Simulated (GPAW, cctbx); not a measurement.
# Bonding in ZrSn2Os2 as X-rays see it

Question: by how much does bonding change the X-ray structure factors of ZrSn2Os2, how firmly does DFT give the change, and what does a routine refinement make of it?

The start was made by putting kin elements into a known structure type; the compound need not exist, or be stable, in this form. All numbers below are calculated.

**1. Relax the structure**

The density hangs on the geometry, so cell and atoms are relaxed first, with the symmetry held. The cutoff is set higher than for the density because stress converges slowly with plane waves.

Settings: GPAW 26.7.0, PBE, 570 eV, 5×5×5 k-points, Fermi–Dirac width 0.1 eV, BFGS to 0.03 eV/Å.

```text
cell
1.0
     0.000000000   -4.190000000    0.000000000
     4.190000000    0.000000000    0.000000000
    -2.095000000    2.095000000    5.382500000
Os Sn Zr
2 2 1
Direct
0.250000000 0.750000000 0.500000000
0.750000000 0.250000000 0.500000000
0.617300000 0.617300000 0.234600000
0.382700000 0.382700000 0.765400000
0.000000000 0.000000000 0.000000000
```

```console
$ OMP_NUM_THREADS=1 mpirun -n 4 gpaw python run.py > gpaw.log
```

```text
BFGS:    0      -35.495363        1.861399
BFGS:    1      -35.598930        1.497154
BFGS:    2      -35.810428        0.135292
BFGS:    3      -35.813423        0.080164
...
BFGS:   10      -35.818843        0.205666
BFGS:   11      -35.819965        0.123026
BFGS:   12      -35.820565        0.006073
cell  4.3600 4.3600 6.2246  110.50 110.50 90.00
volume 102.796 A^3, largest force 0.006 eV/A, largest stress 0.01 GPa
```

After 12 steps the volume has changed by +8.8 % and the energy by -0.325 eV; the largest stress left is 0.01 GPa. It took 11 min on 4 cores of Arm Neoverse N1 (shared host), peak memory 1.4 GiB.

Relaxed structure: I4/mmm (no. 139), a = 4.3600 Å, b = 4.3600 Å, c = 10.8149 Å, α = 90.00°, β = 90.00°, γ = 90.00°.

| atom | mult. | x | y | z |
| --- | --- | --- | --- | --- |
| Os1 | 4 | 1/2 | 0 | 1/4 |
| Sn1 | 4 | 1/2 | 1/2 | 0.1227 |
| Zr1 | 2 | 0 | 0 | 0 |

**2. Density and charge transfer**

X-rays see the whole electron density, so the PAW density is rebuilt with its core regions. Subtracting spherical free atoms from the same code cancels the cores and leaves the deformation density Δρ, the part due to bonding.

Settings: PBE, 450 eV, 6×6×6 k-points, Fermi–Dirac width 0.1 eV; primitive cell of 5 atoms.

```console
$ OMP_NUM_THREADS=1 mpirun -n 4 gpaw python run.py > gpaw.log
```

```text
|iter:   1|       0s |  -37.621426 | +0.31 |       |
|iter:   2|       3s |  -36.605852 | -1.17 | -1.19 |
|iter:   3|       6s |  -35.730069 | -1.06 | -1.30 |
...
|iter:  13|      37s |  -35.645244c| -6.83 | -5.61c|
|iter:  14|      40s |  -35.645244c| -7.29 | -6.04c|
|iter:  15|      42s |  -35.645244c| -7.68c| -6.52c|
```

```text
gpts.py:43: UserWarning: Initial realspace grid (24,24,32) inconsistent with symmetries.
gpts.py:43: UserWarning: Initial realspace grid (24,24,32) inconsistent with symmetries.
gpts.py:43: UserWarning: Initial realspace grid (24,24,32) inconsistent with symmetries.
gpts.py:43: UserWarning: Initial realspace grid (24,24,32) inconsistent with symmetries.
gpts.py:70: UserWarning: Using symmetrized grid: (32,32,32).
gpts.py:70: UserWarning: Using symmetrized grid: (32,32,32).
gpts.py:70: UserWarning: Using symmetrized grid: (32,32,32).
gpts.py:70: UserWarning: Using symmetrized grid: (32,32,32).
grid (64, 64, 64)  electrons 292.000  moved by bonding 1.150 e
deformation density beyond 0.5 A of the nuclei: max 0.174, min -0.201 e/A^3
atom        x       y       z   Voronoi charge  moment
Os1    0.2500  0.7500  0.5000     -0.178       0.00
Os2    0.7500  0.2500  0.5000     -0.178       0.00
Sn3    0.6227  0.6227  0.2453      0.014       0.00
Sn4    0.3773  0.3773  0.7547      0.014       0.00
Zr5    0.0000  0.0000  0.0000      0.327       0.00
mean inner potential of superposed free atoms 26.503 V
total magnetic moment 0.000 muB
```

Deformation density in a plane through the shortest contact of the Os atom at the origin, in 0.01 e/Å³ (clipped at ±99); x from -1.6 to 4.2 Å, y from 2.4 down to -2.4 Å:

```text
 -5  -5   .   .  -6   3   7   9   .   .   .   4  -1   0   0  -3
 -4  -5   1  -5  -6   3   4  -4 -19  -1  -1  -3   0   1   0  -2
  0  -3  -4  -1   2   4   4  -2  -6   5   6   3   3   2   1   0
  2   3   5   7   6   3   3   3   3   6   7   4   2   2   1   0
  2   2   2   5   7  -7  -4   3   4   1  -3  -5  -4  -1   1   1
  1   0  -2  -3   . -19  -3   4   4  -6  -3   .  -4  -4  -1   0
  0  -1   4   .   .   .   9   7   4  -6   .   .   .  -5  -1   0
  1  -1  -4 -15   .   1  -1   4   4  -5  -2   .  -3  -4   0   0
  1   2  -2  -9   0   2  -2   2   3  -1  -5  -5  -4  -1   0   0
  0   2   3   0  -1  -1   0   2   2   1   0  -1  -1   0   0  -2
 -6  -4   2   2   1   0   1   1   1   1   1   0   0   0  -1  -3
-16  -9  -2   0   1   0  -1  -1   0   0   0   0   0   0  -1  -2
  .  12  -1   0   0  -1  -3  -4  -2  -1  -1  -1   0   0  -1  -1
```

Atoms in or within 0.15 Å of the plane: Os (0.0, 0.0), Sn (2.6, 0.0) Å. Dots mark points within about 0.45 Å of a nucleus; large values next to them are atomic features.

Os gains most (-0.18 e) and Zr loses most (+0.33 e), as electronegativity suggests. Along the shortest contact from the Os atom at the map's origin, Os–Sn at 2.58 Å, Δρ is +0.07 e/Å³ at the midpoint and highest, +0.09, 0.70 Å from Os (points within 0.5 Å of a nucleus left out): a modest build-up. At the midpoints of other shortest contacts it is +0.06 (Sn–Sn, 2.65 Å), +0.04 (Os–Os, 3.08 Å) and 0.00 (Sn–Zr, 3.36 Å) e/Å³. Point values carry grid noise of about 0.01 e/Å³. The run needed 15 iterations, 64 s.

**3. From the density to structure factors**

The Fourier components of Δρ, added to those of the free atoms, give the static X-ray structure factors; the Mott–Bethe relation turns them into the Fourier components V of the potential that fast electrons feel.

```text
static structure factors of the conventional cell: F in electrons, V (Mott-Bethe) in volts
   h  k  l      d  |F| table  |F| free   |F| DFT   change   |V| free  |V| DFT  change %
   0  0  2  5.4074   210.521   210.359   211.300    0.941     5.060    4.446    -12.1
   1  0  1  4.0438    58.757    58.730    58.876    0.146     1.734    1.681     -3.1
   1  1  0  3.0830    32.035    31.902    32.580    0.678     1.674    1.818      8.6
   1  0  3  2.7783   176.643   176.643   176.337   -0.305     6.609    6.662      0.8
   0  0  4  2.7037   161.142   161.003   160.572   -0.430     3.804    3.875      1.8
   1  1  2  2.6783   329.765   329.632   329.435   -0.197     9.635    9.667      0.3
   2  0  0  2.1800   462.760   462.382   461.808   -0.574    12.886   12.947      0.5
   1  1  4  2.0328   335.145   334.817   334.217   -0.600     8.184    8.239      0.7
   2  0  2  2.0219   179.987   179.711   179.293   -0.419     3.501    3.539      1.1
   1  0  5  1.9376   169.763   169.661   169.227   -0.434     5.170    5.206      0.7
   2  1  1  1.9189    48.397    48.397    48.279   -0.119     1.239    1.248      0.8
   0  0  6  1.8025   191.095   190.693   190.194   -0.499     3.689    3.725      1.0
   2  1  3  1.7151   150.042   149.980   149.753   -0.227     4.267    4.282      0.3
   2  0  4  1.6971   144.285   143.935   144.101    0.166     2.595    2.584     -0.4
```

The largest X-ray change is +0.94 e on 002, 0.4 % of |F|. For electrons V goes as (Z − F)/g², so a change of F counts against Z − F, which is small at low angle and wherever the atoms' terms cancel: |V| of 002 moves by -12.1 % (5.06 to 4.45 V) against +0.4 % in |F|. The last three rows still change by up to 0.50 e; the table stops while the angles are still low. The tabulated Hartree–Fock atoms differ from the free DFT atoms by up to 0.40 e, so the choice of reference atom matters too.

**4. The functional ladder**

The same geometry is run with other functionals, to see whether the bonding signal is larger than the spread between approximations. Free atoms are LDA for LDA and PBE otherwise; meta-GGAs and hybrids keep PBE cores. Any other changed setting is in the row's label.

| run | ΔF 002 (e) | ΔF 110 (e) | ΔF 114 (e) | q(Os) (e) | moved (e) | time |
| --- | --- | --- | --- | --- | --- | --- |
| PBE | +0.941 | +0.678 | -0.600 | -0.178 | 1.150 | 64 s |
| LDA | +0.948 | +0.666 | -0.602 | -0.177 | 1.111 | 60 s |
| SCAN | +1.138 | +0.782 | -0.732 | -0.225 | 1.346 | 3 min |

At the base's settings ΔF(002) spans +0.941 to +1.138 e, a spread of 21 % of the PBE value; over the three listed reflections the spread is at most 22 %, so sign and size hold across the functionals. Times are from shared hosts.

**5. Refining ordinary atoms against data with bonding**

Routine crystallography fits spherical atoms. To see the bias, intensities are simulated from tabulated atoms plus the DFT change ΔF, so that bonding alone can misfit (4768 reflections of the full sphere, merged to the counts below, to 0.45 Å, 0.5 % proportional noise plus counting noise, assumed isotropic U as listed, Δρ smeared by the mean U) and refined with cctbx over different ranges.

| range | data | R1 | GooF | U Os1 (true 0.0025) | U Sn1 (true 0.003) | U Zr1 (true 0.0032) | largest shift (Å) | Δρ max, min (e/Å³) |
| --- | --- | --- | --- | --- | --- | --- | --- | --- |
| all data | 390 | 0.0027 | 0.94 | 0.0025 | 0.0030 | 0.0032 | 0.0000 | 0.47, -0.53 |
| low resolution, d > 0.84 | 76 | 0.0019 | 0.91 | 0.0025 | 0.0029 | 0.0031 | 0.0001 | 0.17, -0.22 |
| high order, d < 0.75 | 291 | 0.0031 | 0.95 | 0.0025 | 0.0030 | 0.0032 | 0.0000 | 0.32, -0.37 |
| occupancies free, d > 0.7 | 120 | 0.0020 | 0.88 | 0.0025 | 0.0029 | 0.0033 | 0.0000 | 0.27, -0.24 |

With all data GooF is 0.94, so at this noise the bonding hardly shows; the top residual peak lies 1.33 Å from Sn and 1.33 Å from Sn, between them. No U is off by more than 3 s.u. at low resolution. With Os1 held at 1 and the scale free, the other occupancies refine to Sn1 0.999(0.001) and Zr1 1.002(0.001), within three s.u. of full.

**6. Answer**

Bonding moves 1.15 e in the primitive cell of ZrSn2Os2 and changes the structure factors of the conventional cell in the table above by at most 0.94 e (002, 0.4 %), and among reflections above 2 % of the strongest by up to 2.1 % (110). The shortest bond, Os–Sn, has Δρ = +0.07 e/Å³ at its midpoint. At the base's settings ΔF(002) spans +0.941 to +1.138 e, a spread of 21 % of the PBE value; over the three listed reflections the spread is at most 22 %, so sign and size hold across the functionals. With all data GooF is 0.94, so at this noise the bonding hardly shows. Limits: static density, frozen cores, no spin–orbit coupling.

[Outputs are excerpts: Python notices, other lines and further rows are left out; steps that failed or that the build refused (PBEsol, TPSS) are not shown.]

[Logs are printed without paths, hosts, clocks, repeated set-up lines and the standing remarks that a program may print on its own settings, such as how far it seeks lower states.]
